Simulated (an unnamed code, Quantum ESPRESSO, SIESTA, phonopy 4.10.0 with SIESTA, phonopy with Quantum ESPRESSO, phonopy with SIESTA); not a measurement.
# SrTi (Pm-3m): what a setting does to phonons from forces, part 2 of 3

Which setting is enough for the force constants of SrTi (Pm-3m)?

Quantum ESPRESSO 7.5; DFT LDA, scalar-relativistic, plane waves, JTH PAW pseudopotentials (first level; the others are named where they enter).

So far, highest optical zone-centre mode (no LO-TO term) (cm⁻¹): step 5 (from forces to phonons, Quantum ESPRESSO LDA (own cell)) 171; step 7 (from forces to phonons, basis TZP) 221.

The structure was built from a prototype and need not be the compound's stable phase.

## 9. Displaced cells, basis SZ

Strictly confined atomic orbitals (SZ) keep the basis small; forces then carry an error of the basis and a ripple from the real-space grid.

This step: DFT LDA, numerical atomic orbitals (SZ), PseudoDojo norm-conserving pseudopotentials converted to PSML (SIESTA 5.4.2).

forces.py

```python
import os
import numpy as np
from ase.io import read, write
from ase.units import Rydberg
from ase.calculators.siesta import Siesta
from ase.calculators.siesta.parameters import Species
from glob import glob

def calculator(label):
    return Siesta(label='siesta', directory=label, command='mpirun -n 4 siesta < PREFIX.fdf > PREFIX.out', xc='PW92', basis_set='SZ',
                  energy_shift=0.005 * Rydberg, mesh_cutoff=800 * Rydberg, spin='non-polarized', pseudo_path=os.path.abspath('pseudo'), symlink_pseudos=True,
                  species=[Species(symbol=e, basis_set='SZ', pseudopotential=e + '.psml') for e in ['Sr', 'Ti']],
                  fdf_arguments={'kgrid.MonkhorstPack': ['12 0 0 0.0', '0 12 0 0.0', '0 0 12 0.0'], 'SCF.DM.Tolerance': 1e-6, 'MaxSCFIterations': 200, 'SCF.MustConverge': True,
                                 'ElectronicTemperature': '0.1 eV', 'SCF.Mixer.Weight': 0.2, 'SCF.Mixer.History': 8, 'Diag.ParallelOverK': True,
                                 'Grid.CellSampling': ['0.5 0.5 0.0', '0.5 0.0 0.5', '0.0 0.5 0.5']})

forces = []
for name in sorted(glob('POSCAR-*')):
    atoms = read(name, format='vasp')
    atoms.calc = calculator(name.replace('POSCAR', 'disp'))
    forces.append(atoms.get_forces())
    print(name, 'energy', round(atoms.get_potential_energy(), 6), 'eV  largest force', round(float(abs(forces[-1]).max()), 5), 'eV/A', flush=True)
np.save('forces.npy', np.array(forces))
```

POSCAR

```
Sr Ti
 1.0000000000000000
     3.7662991999999993    0.0000000000000000    0.0000000000000000
     0.0000000000000000    3.7662991999999993    0.0000000000000000
     0.0000000000000000    0.0000000000000000    3.7662991999999993
 Sr  Ti 
   1   1
Direct
  0.0000000000000000  0.0000000000000000  0.0000000000000000
  0.5000000000000000  0.5000000000000000  0.5000000000000000
```

displace.py

```python
import phonopy
from phonopy.interface.calculator import read_crystal_structure, write_supercells_with_displacements

cell, info = read_crystal_structure('POSCAR', interface_mode='vasp')
ph = phonopy.Phonopy(cell, supercell_matrix=[1, 1, 1], primitive_matrix='P')
ph.generate_displacements(distance=0.02)
write_supercells_with_displacements('vasp', ph.supercell, ph.supercells_with_displacements)
ph.save('phonopy_disp.yaml')
print(len(ph.supercells_with_displacements), 'displaced supercells of', len(ph.supercell), 'atoms')
```

Launch:

```bash
> python displace.py
> python forces.py
```

What it wrote:

```text
POSCAR-001 energy -2536.345563 eV  largest force 0.11353 eV/A
POSCAR-002 energy -2536.345561 eV  largest force 0.11387 eV/A
```

The largest force component is 0.11 eV/Å.

## 10. Force constants by phonopy, basis SZ

phonons.py

```python
import numpy as np
import phonopy

ph = phonopy.load('phonopy_disp.yaml', produce_fc=False, is_nac=False)
f = np.load('forces.npy')
ph.forces = f - f.mean(axis=1, keepdims=True)
ph.produce_force_constants()
ph.symmetrize_force_constants()
ph.run_qpoints([[0, 0, 0]])
print('THz', np.round(ph.qpoints.frequencies[0], 3))
ph.set_irreps([0, 0, 0], degeneracy_tolerance=0.05)
ph.show_irreps()
```

Launch:

```bash
> python phonons.py
```

What it wrote:

```text
THz [0.    0.    0.    6.696 6.696 6.696]

-------------------------------
  Irreducible representations
-------------------------------
q-point: [0. 0. 0.]
Point group: m-3m
Point group at q-point: m-3m

Original rotation matrices:

     1         2         3         4         5         6
 --------  --------  --------  --------  --------  --------
  1  0  0  -1  0  0   0 -1  0   0  1  0  -1  0  0   1  0  0
  0  1  0   0 -1  0   1  0  0  -1  0  0   0 -1  0   0  1  0
  0  0  1   0  0 -1   0  0  1   0  0 -1   0  0  1   0  0 -1

     7         8         9        10        11        12
 --------  --------  --------  --------  --------  --------
[...]
13        14        15        16        17        18
 --------  --------  --------  --------  --------  --------
[...]
37        38        39        40        41        42
[...]
43        44        45        46        47        48
[...]
Transformation matrix:

 1.000  0.000  0.000
 0.000  1.000  0.000
 0.000  0.000  1.000

Rotation matrices after transformation matrix:

[...]
C4        S4       C4^2       sgh       C2        sgd
[...]
C4^2       sgh       C2        sgd       C3        S6
[...]
C2        sgd       C3        S6        C4        S4
[...]
C3        S6        C2        sgd       C3        S6
[...]
C4        S4        C3        S6        C4        S4
[...]
C3        S6        C2        sgd       C3        S6
 --------  --------  --------  --------  --------  --------
[...]
C2        sgd       C3        S6        C4        S4
 --------  --------  --------  --------  --------  --------
[...]
0  0 -1   0  0  1   0  0 -1   0  0  1   0  0 -1   0  0  1
  0 -1  0   0  1  0  -1  0  0   1  0  0   0  1  0   0 -1  0

Character table:

  1 (  -0.000): T1u
    ( 3,   0.0) ( 3, 180.0) ( 1,   0.0) ( 1, 180.0) ( 1, 180.0) ( 1,   0.0)
    ( 1,   0.0) ( 1, 180.0) ( 1, 180.0) ( 1,   0.0) ( 1, 180.0) ( 1,   0.0)
    ( 1, 180.0) ( 1,   0.0) ( 1, 180.0) ( 1,   0.0) ( 0,   0.0) ( 0,   0.0)
[...]
4 (   6.696): T1u
[...]
( 0,   0.0) ( 0,   0.0) ( 1, 180.0) ( 1,   0.0) ( 0,   0.0) ( 0,   0.0)
    ( 1, 180.0) ( 1,   0.0) ( 0,   0.0) ( 0,   0.0) ( 1,   0.0) ( 1, 180.0)
```

The highest optical mode goes from 171 cm⁻¹ in the first run to 223 cm⁻¹ in the same cell.

## 11. The two compared: Quantum ESPRESSO LDA JTH PAW 40 (own cell) and SIESTA LDA SZ

Numbers from this step:

```yaml
root_mean_square_difference: 52.23 cm⁻¹
largest_difference: 52.23 cm⁻¹
```

Optical modes, paired by symmetry label. Frequencies side by side, by row:

| q (reciprocal lattice) | mode | Quantum ESPRESSO LDA JTH PAW 40 (own cell) (cm⁻¹) | SIESTA LDA SZ (cm⁻¹) |
| --- | --- | --- | --- |
| 0 0 0 | 4 | 171.1 | 223.4 |
| 0 0 0 | 5 | 171.1 | 223.4 |
| 0 0 0 | 6 | 171.1 | 223.4 |

The largest difference on the solved modes is 52.2 cm⁻¹, 31 % of the first level's highest frequency, on a mode that goes from 171 to 223 cm⁻¹.

## 12. Forces on displaced atoms, basis SZP

Strictly confined atomic orbitals (SZP) keep the basis small; forces then carry an error of the basis and a ripple from the real-space grid.

This step: DFT LDA, numerical atomic orbitals (SZP), PseudoDojo norm-conserving pseudopotentials converted to PSML (SIESTA 5.4.2).

forces.py: that of step 9 with these lines changed.

```diff
@@ -9,5 +9,5 @@
 def calculator(label):
-    return Siesta(label='siesta', directory=label, command='mpirun -n 4 siesta < PREFIX.fdf > PREFIX.out', xc='PW92', basis_set='SZ',
+    return Siesta(label='siesta', directory=label, command='mpirun -n 4 siesta < PREFIX.fdf > PREFIX.out', xc='PW92', basis_set='SZP',
                   energy_shift=0.005 * Rydberg, mesh_cutoff=800 * Rydberg, spin='non-polarized', pseudo_path=os.path.abspath('pseudo'), symlink_pseudos=True,
-                  species=[Species(symbol=e, basis_set='SZ', pseudopotential=e + '.psml') for e in ['Sr', 'Ti']],
+                  species=[Species(symbol=e, basis_set='SZP', pseudopotential=e + '.psml') for e in ['Sr', 'Ti']],
                   fdf_arguments={'kgrid.MonkhorstPack': ['12 0 0 0.0', '0 12 0 0.0', '0 0 12 0.0'], 'SCF.DM.Tolerance': 1e-6, 'MaxSCFIterations': 200, 'SCF.MustConverge': True,
```

POSCAR is that of step 9.

displace.py is that of step 9.

Launch:

```bash
> python displace.py
> python forces.py
```

What it wrote:

```text
POSCAR-001 energy -2541.737406 eV  largest force 0.10563 eV/A
POSCAR-002 energy -2541.737405 eV  largest force 0.10628 eV/A
```

The largest force component is 0.11 eV/Å.

## 13. From forces to phonons, basis SZP

phonons.py is that of step 10.

Launch:

```bash
> python phonons.py
```

What it wrote:

```text
THz [-0.    -0.     0.     6.462  6.462  6.462]

-------------------------------
  Irreducible representations
-------------------------------
q-point: [0. 0. 0.]
Point group: m-3m
Point group at q-point: m-3m

Original rotation matrices:

     1         2         3         4         5         6
 --------  --------  --------  --------  --------  --------
  1  0  0  -1  0  0   0 -1  0   0  1  0  -1  0  0   1  0  0
  0  1  0   0 -1  0   1  0  0  -1  0  0   0 -1  0   0  1  0
  0  0  1   0  0 -1   0  0  1   0  0 -1   0  0  1   0  0 -1

     7         8         9        10        11        12
 --------  --------  --------  --------  --------  --------
[...]
13        14        15        16        17        18
 --------  --------  --------  --------  --------  --------
[...]
37        38        39        40        41        42
[...]
43        44        45        46        47        48
[...]
Transformation matrix:

 1.000  0.000  0.000
 0.000  1.000  0.000
 0.000  0.000  1.000

[...]
C4        S4       C4^2       sgh       C2        sgd
[...]
C4^2       sgh       C2        sgd       C3        S6
[...]
C2        sgd       C3        S6        C4        S4
[...]
C3        S6        C2        sgd       C3        S6
[...]
C4        S4        C3        S6        C4        S4
[...]
C3        S6        C2        sgd       C3        S6
 --------  --------  --------  --------  --------  --------
[...]
C2        sgd       C3        S6        C4        S4
 --------  --------  --------  --------  --------  --------
[...]
0  0 -1   0  0  1   0  0 -1   0  0  1   0  0 -1   0  0  1
  0 -1  0   0  1  0  -1  0  0   1  0  0   0  1  0   0 -1  0

Character table:

  1 (  -0.000): T1u
    ( 3,   0.0) ( 3, 180.0) ( 1,   0.0) ( 1, 180.0) ( 1, 180.0) ( 1,   0.0)
    ( 1,   0.0) ( 1, 180.0) ( 1, 180.0) ( 1,   0.0) ( 1, 180.0) ( 1,   0.0)
    ( 1, 180.0) ( 1,   0.0) ( 1, 180.0) ( 1,   0.0) ( 0,   0.0) ( 0,   0.0)
[...]
4 (   6.462): T1u
[...]
( 0,   0.0) ( 0,   0.0) ( 1, 180.0) ( 1,   0.0) ( 0,   0.0) ( 0,   0.0)
    ( 1, 180.0) ( 1,   0.0) ( 0,   0.0) ( 0,   0.0) ( 1,   0.0) ( 1, 180.0)
```

The highest optical mode goes from 171 cm⁻¹ in the first run to 216 cm⁻¹ in the same cell.

## 14. Side by side: Quantum ESPRESSO LDA JTH PAW 40 (own cell) and SIESTA LDA SZP

Worked out from the results:

```
root-mean-square difference : 44.4 cm⁻¹
largest difference          : 44.4 cm⁻¹
```

Optical modes, paired by symmetry label. Frequencies side by side, by row:

| q (reciprocal lattice) | mode | Quantum ESPRESSO LDA JTH PAW 40 (own cell) (cm⁻¹) | SIESTA LDA SZP (cm⁻¹) |
| --- | --- | --- | --- |
| 0 0 0 | 4 | 171.1 | 215.5 |
| 0 0 0 | 5 | 171.1 | 215.5 |
| 0 0 0 | 6 | 171.1 | 215.5 |

The largest difference on the solved modes is 44.4 cm⁻¹, 26 % of the first level's highest frequency, on a mode that goes from 171 to 216 cm⁻¹.

## 15. Forces on displaced atoms, basis DZ

Strictly confined atomic orbitals (DZ) keep the basis small; forces then carry an error of the basis and a ripple from the real-space grid.

This step: DFT LDA, numerical atomic orbitals (DZ), PseudoDojo norm-conserving pseudopotentials converted to PSML (SIESTA 5.4.2).

forces.py: that of step 12 with these lines changed.

```diff
@@ -9,5 +9,5 @@
 def calculator(label):
-    return Siesta(label='siesta', directory=label, command='mpirun -n 4 siesta < PREFIX.fdf > PREFIX.out', xc='PW92', basis_set='SZP',
+    return Siesta(label='siesta', directory=label, command='mpirun -n 4 siesta < PREFIX.fdf > PREFIX.out', xc='PW92', basis_set='DZ',
                   energy_shift=0.005 * Rydberg, mesh_cutoff=800 * Rydberg, spin='non-polarized', pseudo_path=os.path.abspath('pseudo'), symlink_pseudos=True,
-                  species=[Species(symbol=e, basis_set='SZP', pseudopotential=e + '.psml') for e in ['Sr', 'Ti']],
+                  species=[Species(symbol=e, basis_set='DZ', pseudopotential=e + '.psml') for e in ['Sr', 'Ti']],
                   fdf_arguments={'kgrid.MonkhorstPack': ['12 0 0 0.0', '0 12 0 0.0', '0 0 12 0.0'], 'SCF.DM.Tolerance': 1e-6, 'MaxSCFIterations': 200, 'SCF.MustConverge': True,
```

POSCAR is that of step 12.

displace.py is that of step 12.

Launch:

```bash
> python displace.py
> python forces.py
```

What it wrote:

```text
POSCAR-001 energy -2540.642594 eV  largest force 0.10429 eV/A
POSCAR-002 energy -2540.642593 eV  largest force 0.10445 eV/A
```

The largest force component is 0.10 eV/Å.

## 16. Force constants by phonopy, basis DZ

phonons.py is that of step 13.

Launch:

```bash
> python phonons.py
```

What it wrote:

```text
THz [-0.    -0.     0.     6.415  6.415  6.415]

-------------------------------
  Irreducible representations
-------------------------------
q-point: [0. 0. 0.]
Point group: m-3m
Point group at q-point: m-3m

Original rotation matrices:

     1         2         3         4         5         6
 --------  --------  --------  --------  --------  --------
  1  0  0  -1  0  0   0 -1  0   0  1  0  -1  0  0   1  0  0
  0  1  0   0 -1  0   1  0  0  -1  0  0   0 -1  0   0  1  0
  0  0  1   0  0 -1   0  0  1   0  0 -1   0  0  1   0  0 -1

     7         8         9        10        11        12
 --------  --------  --------  --------  --------  --------
[...]
13        14        15        16        17        18
 --------  --------  --------  --------  --------  --------
[...]
37        38        39        40        41        42
[...]
43        44        45        46        47        48
[...]
Transformation matrix:

 1.000  0.000  0.000
 0.000  1.000  0.000
 0.000  0.000  1.000

[...]
C4        S4       C4^2       sgh       C2        sgd
[...]
C4^2       sgh       C2        sgd       C3        S6
[...]
C2        sgd       C3        S6        C4        S4
[...]
C3        S6        C2        sgd       C3        S6
[...]
C4        S4        C3        S6        C4        S4
[...]
C3        S6        C2        sgd       C3        S6
 --------  --------  --------  --------  --------  --------
[...]
C2        sgd       C3        S6        C4        S4
 --------  --------  --------  --------  --------  --------
[...]
0  0 -1   0  0  1   0  0 -1   0  0  1   0  0 -1   0  0  1
  0 -1  0   0  1  0  -1  0  0   1  0  0   0  1  0   0 -1  0

Character table:

  1 (  -0.000): T1u
    ( 3,   0.0) ( 3, 180.0) ( 1,   0.0) ( 1, 180.0) ( 1, 180.0) ( 1,   0.0)
    ( 1,   0.0) ( 1, 180.0) ( 1, 180.0) ( 1,   0.0) ( 1, 180.0) ( 1,   0.0)
    ( 1, 180.0) ( 1,   0.0) ( 1, 180.0) ( 1,   0.0) ( 0,   0.0) ( 0,   0.0)
[...]
4 (   6.415): T1u
[...]
( 0,   0.0) ( 0,   0.0) ( 1, 180.0) ( 1,   0.0) ( 0,   0.0) ( 0,   0.0)
    ( 1, 180.0) ( 1,   0.0) ( 0,   0.0) ( 0,   0.0) ( 1,   0.0) ( 1, 180.0)
```

The highest optical mode goes from 171 cm⁻¹ in the first run to 214 cm⁻¹ in the same cell.

## 17. The two compared: Quantum ESPRESSO LDA JTH PAW 40 (own cell) and SIESTA LDA DZ

Worked out from the results:

- root-mean-square difference: 42.83 cm⁻¹
- largest difference: 42.83 cm⁻¹

Optical modes, paired by symmetry label. Frequencies side by side, by row:

| q (reciprocal lattice) | mode | Quantum ESPRESSO LDA JTH PAW 40 (own cell) (cm⁻¹) | SIESTA LDA DZ (cm⁻¹) |
| --- | --- | --- | --- |
| 0 0 0 | 4 | 171.1 | 214 |
| 0 0 0 | 5 | 171.1 | 214 |
| 0 0 0 | 6 | 171.1 | 214 |

The largest difference on the solved modes is 42.8 cm⁻¹, 25 % of the first level's highest frequency, on a mode that goes from 171 to 214 cm⁻¹.

(Continued in part 3 of 3.)

[Host names and launcher messages were left out of these logs when they were recorded.]

[Logs are printed without paths, hosts, clocks, repeated set-up lines and the standing remarks that a program may print on its own settings, such as how far it seeks lower states.]

[Hosts, paths, dates, database ids (printed as entryN), source tags and the programs' standing remarks are cut or masked in the printed files.]
